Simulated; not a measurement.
Entries from a set of simulations; values are calculated unless marked as measured.

```xyz
11
Lattice="8.160 0.000 0.000 0.000 2.885 0.000 0.000 0.000 24.044" Properties=species:S:1:pos:R:3 subject="Simulated STM of Au(110)-(1x2)-Sn, hollow site" method="plane-wave DFT, PBE, built-in PAW; Tersoff-Hamann images (and 3 further levels or steps)" program="unnamed code" settings_of_one_run="cutoff 420 eV, 8×20×1 k-mesh, Fermi-Dirac occupations, smearing width 0.05 eV, surface Au(110)-(1x2)-Sn, hollow site, biases (-0.3, -1, -2, 0.3, 1, 2) V, heights (3, 5) Å" cost="6 runs, 16 min in all on 4 threads of Arm Neoverse V1, shared host (the runs of this entry)" notes="The program’s warnings: xc potential rough in thin density. The in-plane cell was held at the value typed in, not relaxed. Spin-orbit coupling is left out, which matters for the bands of elements this heavy." work_function="4.30 eV" filled_states_sample_bias_minus_0p3_v_setpoint_the_mean_density_at_5_a="corrugation 1.3 Å, highest over Sn" filled_states_sample_bias_minus_1_v_setpoint_the_mean_density_at_5_a="corrugation 1.4 Å, highest over Sn" filled_states_sample_bias_minus_2_v_setpoint_the_mean_density_at_5_a="corrugation 1.4 Å, highest over Sn" empty_states_sample_bias_plus_0p3_v_setpoint_the_mean_density_at_5_a="corrugation 1.5 Å, highest over Sn" empty_states_sample_bias_plus_1_v_setpoint_the_mean_density_at_5_a="corrugation 1.7 Å, highest over Sn" empty_states_sample_bias_plus_2_v_setpoint_the_mean_density_at_5_a="corrugation 1.5 Å, highest over Sn"
Au    0.000    0.000    8.500
Au    4.080    0.000    8.500
Au    2.040    1.442    9.942
Au    6.120    1.442    9.942
Au   -0.068    0.000   11.510
Au    4.148    0.000   11.510
Au    2.040    1.442   12.898
Au    6.120    1.442   13.175
Au    0.014    0.000   14.571
Au    4.066    0.000   14.571
Sn    2.040    1.442   16.073
```

[Logs are printed without paths, hosts, clocks, repeated set-up lines and the standing remarks that a program may print on its own settings, such as how far it seeks lower states.]

[Hosts, paths, dates, database ids (printed as entryN), source tags and the programs' standing remarks are cut or masked in the printed files.]
